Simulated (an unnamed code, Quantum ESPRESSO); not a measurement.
## LaSc: heat capacity C_V against temperature, fitted and tested on a withheld row

The structure was built from a prototype and need not be the compound's stable phase.

System: LaSc, 1 La and 1 Sc in the cell, space group Pm-3m. Cell as run: a = 3.952, b = 3.952, c = 3.952 Å, angles 90.0, 90.0, 90.0°, 2 atoms.

Method: DFT PBE, scalar-relativistic, plane waves, SG15 norm-conserving pseudopotentials (Quantum ESPRESSO 7.5). Settings shared by all rows: cutoff 60 Ry, 8×8×8 k-mesh, Marzari-Vanderbilt occupations, smearing width 0.02 Ry, 2×2×2 q-mesh, acoustic sum rule “simple”, DOS mesh 11×11×11. These are harmonic frequencies at zero temperature: anharmonic shifts and linewidths and thermal expansion are left out. Spin-orbit coupling is left out, which can matter for the heavy elements here. The q mesh stands for a supercell only 7.9 Å across, so branches between the solved wavevectors are rough.

Harmonic thermodynamic functions per atom, summed over the density of states scaled to three modes an atom; melting is ignored.

Results; the value marked ? is withheld:

```
temperature (K)  heat capacity C_V (J/mol-atom/K)
              0                              0.00
             50                             13.26
            100                             20.35
            200                             23.61
            300                             24.34
            400                             24.60
            500                             24.72
            600                             24.79
            700                             24.83
            800                             24.86
            900                             24.87
           1000                                 ?
```

Choose a law, fit it, and give the withheld heat capacity C_V (temperature = 1000 K).

**Law.** At high temperature the harmonic heat capacity approaches 3R as C_V = 3R (1 − Θ²/20T² + b/T⁴), a parabola in 1/T², with Θ the second-moment Debye temperature. Only rows above 0.85 × 3R are used. In symbols, C_V = c0 + c1 w + c2 w², w = 10⁴/T², with heat capacity C_V in J/mol-atom/K.

**Fit.** Least squares on 8 rows gives c0 = 24.9413, c1 = -5.4955 and c2 = 0.68305.

```
temperature (K)         w  computed     fit  computed − fit
            200      0.25     23.61  23.610           0.000
            300   0.11111     24.34  24.339           0.001
            400    0.0625     24.60  24.600           0.000
            500      0.04     24.72  24.723          -0.003
            600  0.027778     24.79  24.789           0.001
            700  0.020408     24.83  24.829           0.001
            800  0.015625     24.86  24.856           0.004
            900  0.012346     24.87  24.874          -0.004
```

The intercept, 24.94, stands against 3R = 24.94 J/(mol K). From the linear term, Θ = √(−20 × 10⁴ c1 / c0) = 210 K.

**Prediction.** At temperature = 1000 K, w = 0.01, so the law predicts 24.886 J/mol-atom/K. The computed value is 24.89 J/mol-atom/K, within one unit of its last digit of the prediction. The row lies beyond the fitted rows, so this is an extrapolation. The miss is of the size of the rounding of the printed values.

Measured cost of this study's runs, whether or not they are used above (PBE, LaSc, 2 atoms, k-mesh 8×8×8, cutoff 60 Ry), on shared hosts:

| program | run | q-mesh | hardware | wall time |
| --- | --- | --- | --- | --- |
| Quantum ESPRESSO's pw.x | SCF | – | 4 MPI ranks of Arm Neoverse V2 | 19 s |
| Quantum ESPRESSO's ph.x | phonons by linear response | 2×2×2 | 4 MPI ranks of Arm Neoverse V2 | 14 min |
| Quantum ESPRESSO's matdyn.x | phonon density of states | 2×2×2 | 1 thread of Arm Neoverse V2 | 2 s |

Each time is that of one step. Some steps read the files of earlier runs, which need not all be listed here.

[Host names and launcher messages were left out of these logs when they were recorded.]

[Logs are printed without paths, hosts, clocks, repeated set-up lines and the standing remarks that a program may print on its own settings, such as how far it seeks lower states.]

[Hosts, paths, dates, database ids (printed as entryN), source tags and the programs' standing remarks are cut or masked in the printed files.]
